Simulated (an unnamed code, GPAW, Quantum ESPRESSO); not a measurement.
# CaPb3S4 (Ca on 25 % of the Pb sites, one arrangement): spectral function in the small cell's zone, part 4 of 8

Wanted: the spectral function A(k,E) of CaPb3S4 (Ca on 25 % of the Pb sites, one arrangement) along the parent's path. Spin–orbit coupling is left out of the bands unless a step names it.

unnamed code, Quantum ESPRESSO 7.5 and GPAW 26.7.0; DFT, PBEsol, plane-wave PAW, default files, scalar-relativistic (the session's first sound run).

So far, gap on the k-mesh (eV): step 3 (unfolding onto the small cell, PBEsol) 0.516; step 4 (the same cell in Quantum ESPRESSO) 0.527.

The structure was built from a prototype and need not be the compound's stable phase.

## Step 5: Projected DOS and spectra

Level of this step: DFT, PBEsol, plane waves, ultrasoft GBRV pseudopotentials, scalar-relativistic (Quantum ESPRESSO).

projwfc.x splits the states by atom and shell, which the spectra need, since each shell has its own cross section.

File projwfc.in:

```
&projwfc
  prefix = 'pes'
  outdir = './tmp'
  filpdos = 'pes'
  ngauss = 0
  degauss = 0.00735
  DeltaE = 0.05
  Emin = -21.46
  Emax = 20.54
/
```

Run with:

```bash
OMP_NUM_THREADS=1 mpirun -n 4 projwfc.x -in projwfc.in > projwfc.out
```

What it wrote:

```text
[banner, memory and clock lines left out]
Program PROJWFC v.7.5 starts

          URL

     ./tmp/pes.save/

     IMPORTANT: XC functional enforced from input :
     Exchange-correlation= PBESOL
                           (   1   4  10   8   0   0   0)
     Any further DFT definition will be discarded
     Please, verify this is what you really want

     Check: negative core charge=   -0.000007

     negative rho (up, down):  1.008E-01 0.000E+00

     Gaussian broadening (read from input): ngauss,degauss=   0    0.007350

     Calling projwave ....
     one sub-group per band group will be used

     linear algebra parallelized on   4 procs

  Problem Sizes
  natomwfc =          106
  nx       =           53
  nbnd     =           97
  nkstot   =           24
  npwx     =         2934
  nkb      =          288

     Atomic states used for projection
     (read from pseudopotential files):

     state #   1: atom   1 (Pb ), wfc  1 (l=2 m= 1)
     state #   2: atom   1 (Pb ), wfc  1 (l=2 m= 2)
     state #   3: atom   1 (Pb ), wfc  1 (l=2 m= 3)
     state #   4: atom   1 (Pb ), wfc  1 (l=2 m= 4)
     state #   5: atom   1 (Pb ), wfc  1 (l=2 m= 5)
     state #   6: atom   1 (Pb ), wfc  2 (l=0 m= 1)
     state #   7: atom   1 (Pb ), wfc  3 (l=1 m= 1)
     state #   8: atom   1 (Pb ), wfc  3 (l=1 m= 2)
     state #   9: atom   1 (Pb ), wfc  3 (l=1 m= 3)
     state #  10: atom   2 (Pb ), wfc  1 (l=2 m= 1)
     state #  11: atom   2 (Pb ), wfc  1 (l=2 m= 2)
     state #  12: atom   2 (Pb ), wfc  1 (l=2 m= 3)
     state #  13: atom   2 (Pb ), wfc  1 (l=2 m= 4)
     state #  14: atom   2 (Pb ), wfc  1 (l=2 m= 5)
     state #  15: atom   2 (Pb ), wfc  2 (l=0 m= 1)
     state #  16: atom   2 (Pb ), wfc  3 (l=1 m= 1)
[...]
state #  46: atom   6 (Ca ), wfc  1 (l=0 m= 1)
     state #  47: atom   6 (Ca ), wfc  2 (l=1 m= 1)
     state #  48: atom   6 (Ca ), wfc  2 (l=1 m= 2)
     state #  49: atom   6 (Ca ), wfc  2 (l=1 m= 3)
     state #  50: atom   6 (Ca ), wfc  3 (l=0 m= 1)
     state #  51: atom   6 (Ca ), wfc  4 (l=2 m= 1)
     state #  52: atom   6 (Ca ), wfc  4 (l=2 m= 2)
     state #  53: atom   6 (Ca ), wfc  4 (l=2 m= 3)
     state #  54: atom   6 (Ca ), wfc  4 (l=2 m= 4)
     state #  55: atom   6 (Ca ), wfc  4 (l=2 m= 5)
     state #  56: atom   7 (Ca ), wfc  1 (l=0 m= 1)
     state #  57: atom   7 (Ca ), wfc  2 (l=1 m= 1)
     state #  58: atom   7 (Ca ), wfc  2 (l=1 m= 2)
     state #  59: atom   7 (Ca ), wfc  2 (l=1 m= 3)
     state #  60: atom   7 (Ca ), wfc  3 (l=0 m= 1)
     state #  61: atom   7 (Ca ), wfc  4 (l=2 m= 1)
     state #  62: atom   7 (Ca ), wfc  4 (l=2 m= 2)
     state #  63: atom   7 (Ca ), wfc  4 (l=2 m= 3)
     state #  64: atom   7 (Ca ), wfc  4 (l=2 m= 4)
     state #  65: atom   7 (Ca ), wfc  4 (l=2 m= 5)
[...]
state #  67: atom   8 (Pb ), wfc  1 (l=2 m= 2)
     state #  68: atom   8 (Pb ), wfc  1 (l=2 m= 3)
     state #  69: atom   8 (Pb ), wfc  1 (l=2 m= 4)
     state #  70: atom   8 (Pb ), wfc  1 (l=2 m= 5)
     state #  71: atom   8 (Pb ), wfc  2 (l=0 m= 1)
     state #  72: atom   8 (Pb ), wfc  3 (l=1 m= 1)
     state #  73: atom   8 (Pb ), wfc  3 (l=1 m= 2)
     state #  74: atom   8 (Pb ), wfc  3 (l=1 m= 3)
     state #  75: atom   9 (S  ), wfc  1 (l=0 m= 1)
     state #  76: atom   9 (S  ), wfc  2 (l=1 m= 1)
     state #  77: atom   9 (S  ), wfc  2 (l=1 m= 2)
     state #  78: atom   9 (S  ), wfc  2 (l=1 m= 3)
     state #  79: atom  10 (S  ), wfc  1 (l=0 m= 1)
     state #  80: atom  10 (S  ), wfc  2 (l=1 m= 1)
     state #  81: atom  10 (S  ), wfc  2 (l=1 m= 2)
     state #  82: atom  10 (S  ), wfc  2 (l=1 m= 3)
     state #  83: atom  11 (S  ), wfc  1 (l=0 m= 1)
     state #  84: atom  11 (S  ), wfc  2 (l=1 m= 1)
     state #  85: atom  11 (S  ), wfc  2 (l=1 m= 2)
     state #  86: atom  11 (S  ), wfc  2 (l=1 m= 3)
     state #  87: atom  12 (S  ), wfc  1 (l=0 m= 1)
     state #  88: atom  12 (S  ), wfc  2 (l=1 m= 1)
     state #  89: atom  12 (S  ), wfc  2 (l=1 m= 2)
     state #  90: atom  12 (S  ), wfc  2 (l=1 m= 3)
[...]
state #  99: atom  15 (S  ), wfc  1 (l=0 m= 1)
     state # 100: atom  15 (S  ), wfc  2 (l=1 m= 1)
     state # 101: atom  15 (S  ), wfc  2 (l=1 m= 2)
     state # 102: atom  15 (S  ), wfc  2 (l=1 m= 3)
     state # 103: atom  16 (S  ), wfc  1 (l=0 m= 1)
     state # 104: atom  16 (S  ), wfc  2 (l=1 m= 1)
     state # 105: atom  16 (S  ), wfc  2 (l=1 m= 2)
     state # 106: atom  16 (S  ), wfc  2 (l=1 m= 3)

 k =   0.0000000000  0.0000000000  0.0000000000
==== e(   1) =   -32.12263 eV ====
     psi = 0.495*[#  46]+0.495*[#  56]
    |psi|^2 = 1.000
==== e(   2) =   -32.12005 eV ====
     psi = 0.493*[#  46]+0.493*[#  56]+0.002*[#  50]+0.002*[#  60]
    |psi|^2 = 1.000
==== e(   3) =   -13.26829 eV ====
     psi = 0.246*[#  47]+0.246*[#  49]+0.246*[#  57]+0.246*[#  59]+0.001*[#  75]
          +0.001*[#  76]+0.001*[#  78]+0.001*[#  87]+0.001*[#  88]+0.001*[#  90]
          +0.001*[#  91]+0.001*[#  92]+0.001*[#  94]+0.001*[# 103]+0.001*[# 104]
          +0.001*[# 106]
    |psi|^2 = 1.000
==== e(   4) =   -13.25520 eV ====
     psi = 0.247*[#  47]+0.247*[#  49]+0.247*[#  57]+0.247*[#  59]
    |psi|^2 = 1.000
==== e(   5) =   -13.24306 eV ====
     psi = 0.494*[#  48]+0.494*[#  58]+0.001*[#  81]+0.001*[#  85]+0.001*[#  97]
          +0.001*[# 101]
    |psi|^2 = 1.000
==== e(   6) =   -13.23826 eV ====
     psi = 0.247*[#  47]+0.247*[#  49]+0.247*[#  57]+0.247*[#  59]
    |psi|^2 = 1.000
==== e(   7) =   -13.23818 eV ====
     psi = 0.494*[#  48]+0.494*[#  58]+0.001*[#  81]+0.001*[#  85]+0.001*[#  97]
          +0.001*[# 101]
    |psi|^2 = 1.000
==== e(   8) =   -13.20310 eV ====
     psi = 0.249*[#  47]+0.249*[#  49]+0.249*[#  57]+0.249*[#  59]
    |psi|^2 = 1.000
==== e(   9) =    -8.72886 eV ====
     psi = 0.352*[#  10]+0.352*[#  19]+0.117*[#  13]+0.117*[#  22]+0.007*[#   4]
          +0.007*[#  31]+0.007*[#  40]+0.007*[#  69]+0.004*[#  75]+0.004*[#  87]
          +0.004*[#  91]+0.004*[# 103]+0.002*[#   1]+0.002*[#  28]+0.002*[#  37]
          +0.002*[#  66]
    |psi|^2 = 1.000
==== e(  10) =    -8.72201 eV ====
     psi = 0.312*[#  13]+0.312*[#  22]+0.104*[#  10]+0.104*[#  19]+0.047*[#  12]
          +0.047*[#  21]+0.010*[#   4]+0.010*[#  31]+0.010*[#  40]+0.010*[#  69]
          +0.003*[#   1]+0.003*[#  28]+0.003*[#  37]+0.003*[#  66]+0.002*[#  79]
          +0.002*[#  83]+0.002*[#  95]+0.002*[#  99]+0.001*[#  75]+0.001*[#  87]
          +0.001*[#  91]+0.001*[# 103]
    |psi|^2 = 1.000
==== e(  11) =    -8.69671 eV ====
     psi = 0.317*[#  13]+0.317*[#  22]+0.106*[#  10]+0.106*[#  19]+0.022*[#   1]
          +0.022*[#  28]+0.022*[#  37]+0.022*[#  66]+0.009*[#  12]+0.009*[#  21]
[...]
+0.002*[#  48]+0.002*[#  58]
[...]
+0.003*[#  95]+0.003*[#  99]+0.001*[#  46]+0.001*[#  56]
[...]
+0.004*[#  99]+0.003*[#  46]+0.003*[#  56]
[...]
+0.017*[#  54]+0.017*[#  64]+0.001*[#  10]+0.001*[#  19]
[...]
+0.001*[#  83]+0.001*[#  95]+0.001*[#  99]
[...]
+0.002*[# 103]+0.001*[#  10]+0.001*[#  19]
[...]
+0.002*[#  83]+0.002*[#  95]+0.002*[#  99]
[...]
+0.003*[#  45]+0.003*[#  72]+0.003*[#  74]
[...]
+0.006*[#  85]+0.006*[#  97]+0.006*[# 101]
[...]
+0.009*[#  85]+0.009*[#  97]+0.009*[# 101]
[...]
+0.119*[#  45]+0.119*[#  72]+0.119*[#  74]
[...]
+0.012*[#  43]+0.012*[#  45]+0.012*[#  72]+0.012*[#  74]
[...]
+0.002*[#  76]+0.002*[#  78]+0.002*[# 104]+0.002*[# 106]
[...]
k =   0.1767766953 -0.1767766953  0.1767766953
[...]
psi = 0.495*[#  46]+0.495*[#  56]
[...]
psi = 0.493*[#  46]+0.493*[#  56]+0.001*[#  50]+0.001*[#  60]
[...]
psi = 0.246*[#  47]+0.246*[#  49]+0.246*[#  57]+0.246*[#  59]
[...]
psi = 0.247*[#  47]+0.247*[#  49]+0.247*[#  57]+0.247*[#  59]
[...]
psi = 0.248*[#  47]+0.248*[#  49]+0.248*[#  57]+0.248*[#  59]
[...]
psi = 0.248*[#  47]+0.248*[#  49]+0.248*[#  57]+0.248*[#  59]
[...]
+0.001*[#   3]+0.001*[#  30]+0.001*[#  39]+0.001*[#  68]
[...]
+0.001*[#   1]+0.001*[#  28]+0.001*[#  37]+0.001*[#  66]
[...]
+0.006*[#  30]+0.006*[#  68]+0.002*[#  10]+0.002*[#  19]
[...]
+0.002*[#  11]+0.002*[#  14]+0.002*[#  20]+0.002*[#  23]
[...]
+0.001*[#   8]+0.001*[#  35]+0.001*[#  44]+0.001*[#  73]
[...]
+0.002*[#  54]+0.002*[#  57]+0.002*[#  59]+0.002*[#  64]
[...]
+0.002*[#  92]+0.002*[#  94]+0.002*[# 104]+0.002*[# 106]
[...]
+0.002*[#  79]+0.002*[#  83]+0.002*[#  95]+0.002*[#  99]
[...]
k =  -0.3535533906  0.3535533906 -0.3535533906
[...]
psi = 0.494*[#  46]+0.494*[#  56]
[...]
psi = 0.494*[#  46]+0.494*[#  56]
[...]
psi = 0.247*[#  47]+0.247*[#  49]+0.247*[#  57]+0.247*[#  59]
[...]
psi = 0.247*[#  47]+0.247*[#  49]+0.247*[#  57]+0.247*[#  59]
[...]
psi = 0.247*[#  47]+0.247*[#  49]+0.247*[#  57]+0.247*[#  59]
[...]
psi = 0.247*[#  47]+0.247*[#  49]+0.247*[#  57]+0.247*[#  59]
[...]
+0.002*[#  91]+0.002*[# 103]
[...]
+0.001*[#  28]+0.001*[#  66]
[...]
+0.001*[#  12]+0.001*[#  21]
[...]
psi = 0.495*[#  12]+0.495*[#  21]+0.002*[#  13]+0.002*[#  22]
[...]
psi = 0.495*[#  12]+0.495*[#  21]+0.002*[#  13]+0.002*[#  22]
[...]
+0.001*[#  79]+0.001*[#  83]+0.001*[#  95]+0.001*[#  99]
[...]
[... cut ...]
[...]
+0.007*[#  51]+0.007*[#  61]+0.002*[#  54]+0.002*[#  64]
[...]
+0.005*[#  77]+0.005*[#  89]+0.005*[#  93]+0.005*[# 105]
[...]
+0.015*[#  75]+0.015*[#  87]+0.015*[#  91]+0.015*[# 103]
[...]
+0.002*[#  92]+0.002*[#  94]+0.002*[# 104]+0.002*[# 106]
[...]
+0.001*[#  54]+0.001*[#  64]
[...]
+0.004*[#  42]+0.004*[#  71]
[...]
+0.004*[#  34]+0.004*[#  36]+0.004*[#  72]+0.004*[#  74]
[...]
+0.002*[#  72]+0.002*[#  74]
[...]
k =   0.0000000000 -0.7071067812 -0.0000000000
[...]
psi = 0.494*[#  46]+0.494*[#  56]
[...]
psi = 0.494*[#  46]+0.494*[#  56]
[...]
psi = 0.248*[#  49]+0.248*[#  57]+0.247*[#  47]+0.247*[#  59]
[...]
psi = 0.248*[#  47]+0.248*[#  59]+0.247*[#  49]+0.247*[#  57]
[...]
psi = 0.249*[#  49]+0.249*[#  57]+0.245*[#  47]+0.245*[#  59]
[...]
psi = 0.249*[#  47]+0.249*[#  59]+0.245*[#  49]+0.245*[#  57]
[...]
+0.001*[#   4]+0.001*[#  69]
[...]
+0.001*[#  31]+0.001*[#  40]
[...]
psi = 0.495*[#  12]+0.495*[#  21]+0.002*[#  13]+0.002*[#  22]
[...]
psi = 0.495*[#  12]+0.495*[#  21]+0.002*[#  22]+0.002*[#  13]
[...]
psi = 0.391*[#  14]+0.391*[#  20]+0.105*[#  11]+0.105*[#  23]
[...]
psi = 0.391*[#  11]+0.391*[#  23]+0.105*[#  14]+0.105*[#  20]
[...]
+0.002*[#  83]+0.002*[#  95]+0.002*[#  99]
[...]
+0.002*[#  83]+0.002*[#  95]+0.002*[#  99]
[...]
+0.001*[# 102]+0.001*[# 103]+0.001*[#  10]
[...]
+0.001*[#  98]+0.001*[# 100]+0.001*[#  19]
[...]
+0.001*[#  82]+0.001*[#  84]+0.001*[#  96]+0.001*[# 102]
[...]
+0.001*[#  80]+0.001*[#  86]+0.001*[#  98]+0.001*[# 100]
[...]
+0.083*[#  32]
[...]
+0.001*[#  30]
[...]
+0.003*[#  68]
[...]
+0.075*[#   3]+0.002*[#  14]+0.002*[#  20]
[...]
+0.069*[#  39]+0.002*[#  11]+0.002*[#  23]
    |psi|^2 = 1.000
==== e(  35) =    -8.39882 eV ====
     psi = 0.273*[#  30]+0.237*[#  39]+0.136*[#  29]+0.136*[#  32]+0.107*[#  38]
          +0.107*[#  41]
    |psi|^2 = 1.000
==== e(  36) =    -8.39882 eV ====
     psi = 0.258*[#  68]+0.254*[#   3]+0.122*[#  67]+0.122*[#  70]+0.120*[#   2]
          +0.120*[#   5]
    |psi|^2 = 1.000
==== e(  37) =    -8.39692 eV ====
     psi = 0.174*[#   2]+0.174*[#   5]+0.171*[#  67]+0.171*[#  70]+0.153*[#   3]
          +0.149*[#  68]+0.004*[#  14]+0.004*[#  20]
    |psi|^2 = 1.000
==== e(  38) =    -8.39691 eV ====
     psi = 0.190*[#  38]+0.190*[#  41]+0.176*[#  39]+0.154*[#  29]+0.154*[#  32]
          +0.127*[#  30]+0.004*[#  11]+0.004*[#  23]
    |psi|^2 = 1.000
==== e(  39) =    -4.53338 eV ====
     psi = 0.143*[#  75]+0.143*[# 103]+0.089*[#  79]+0.089*[#  83]+0.089*[#  95]
[...]
+0.002*[# 102]
    |psi|^2 = 0.999
==== e(  40) =    -4.53338 eV ====
     psi = 0.143*[#  87]+0.143*[#  91]+0.089*[#  79]+0.089*[#  83]+0.089*[#  95]
[...]
+0.002*[#  51]+0.002*[#  66]+0.002*[#  80]+0.002*[#  86]+0.002*[#  98]
          +0.002*[# 100]
    |psi|^2 = 0.999
==== e(  41) =    -4.10115 eV ====
     psi = 0.187*[#  79]+0.187*[#  83]+0.187*[#  95]+0.187*[#  99]+0.032*[#  33]
          +0.032*[#  42]+0.027*[#   7]+0.027*[#   9]+0.027*[#  72]+0.027*[#  74]
          +0.023*[#  17]+0.023*[#  26]+0.004*[#  28]+0.004*[#  37]+0.003*[#  77]
          +0.003*[# 105]+0.002*[#  31]+0.002*[#  40]+0.002*[#  48]+0.002*[#  58]
          +0.001*[#  55]+0.001*[#  62]+0.001*[#  82]+0.001*[#  84]+0.001*[#  96]
          +0.001*[# 102]
    |psi|^2 = 0.999
==== e(  42) =    -4.10115 eV ====
     psi = 0.187*[#  79]+0.187*[#  83]+0.187*[#  95]+0.187*[#  99]+0.032*[#   6]
          +0.032*[#  71]+0.027*[#  34]+0.027*[#  36]+0.027*[#  43]+0.027*[#  45]
          +0.023*[#  17]+0.023*[#  26]+0.004*[#   1]+0.004*[#  66]+0.003*[#  89]
          +0.003*[#  93]+0.002*[#   4]+0.002*[#  69]+0.002*[#  48]+0.002*[#  58]
          +0.001*[#  52]+0.001*[#  65]+0.001*
```

Numbers from this step:

```
gap from the DOS mesh                          : 0.527 eV
share of occupied states in no projected shell : 0.0025 of the occupied states in the window
```

The DOS has structure finer than the step of the table below, so its rows give means over 1 eV, whole bins alone (the curve runs from -23.4 to 3.63 eV). Peaks (eV: height): total -21.6: 53.2, -16.7: 178, -12.0: 23.1; S 3p -8.3: 3.46, -2.2: 17.0, -1.9: 14.4, -1.1: 8.73; S 3s -12.0: 19.5; Pb 6s -8.3: 14.3, -1.1: 2.13; Pb 6p 1.6: 4.90, 2.0: 7.76, 2.7: 11.4, 3.1: 9.85.

* holds the states left over by the projection beside any projected weight of its own. DOS against E, zero at the valence-band maximum; means over each step; 7 of 10 lines; values in states/eV/cell:

```tsv
E (eV)	total	S 3p	S 3s	Pb 6s	Pb 6p	Ca 3d	Ca 4s
-22	7.28	0.0438	0.0172	3.7e-4	0.0125	0.00189	0.00165
-21	4.72	0.0278	0.00995	2.2e-4	0.00737	0.00126	0.00113
-20	0	0	0	0	0	0	0
-19	0	0	0	0	0	0	0
-18	0	0	0	0	0	0	0
-17	59.1	0.121	0.173	0.00382	0.0286	0.0102	0.00465
-16	0.895	0.00112	5.5e-4	3.6e-5	2.6e-4	1.1e-4	4.6e-5
-15	0	0	0	0	0	0	0
-14	0.0287	2.1e-4	0.0174	0.00611	6.7e-4	3.4e-5	0.00417
-13	4.39	0.0558	2.95	0.572	0.524	0.0415	0.217
-12	11.6	0.0375	9.36	0.283	1.23	0.316	0.127
-11	0	0	1.2e-4	0	0	0	3.8e-7
-10	0	0	0	0	0	0	0
-9	1.27	0.313	0.0366	0.872	0.0153	0.0316	3.8e-4
-8	9.19	1.62	0.745	6.58	0.107	0.0890	0.0136
-7	1.52	0.212	0.294	0.989	0.0193	0.00459	9.0e-4
-6	0.0192	3.9e-4	0.00442	0.0144	0	2.5e-5	9.9e-6
-5	1.91	1.08	0.0131	0.0238	0.746	0.0282	0.0102
-4	9.01	5.66	0.121	0.132	2.60	0.247	0.213
-3	14.6	10.8	0.150	0.270	2.71	0.393	0.200
-2	14.9	12.3	0.0973	0.566	1.08	0.475	0.0801
-1	7.36	5.17	0.0717	1.26	0.473	0.266	0.0161
0	0.263	0.148	0.00515	0.0647	0.0276	0.0126	2.4e-5
1	1.95	0.235	0.278	0.0221	1.27	0.0395	0.0163
2	8.99	1.15	0.783	0.0849	5.74	0.583	0.156
3	15.6	2.11	0.291	0.0745	8.27	3.13	0.148
```

[end of part 4 of 8]

[Logs are printed without paths, hosts, clocks, repeated set-up lines and the standing remarks that a program may print on its own settings, such as how far it seeks lower states.]

[Hosts, paths, dates, database ids (printed as entryN), source tags and the programs' standing remarks are cut or masked in the printed files.]

[Maps of the electrostatic potential energy from the unnamed code leave out the sawtooth potential of an applied field or a dipole correction, so their vacuum need not be flat; work functions include it.]
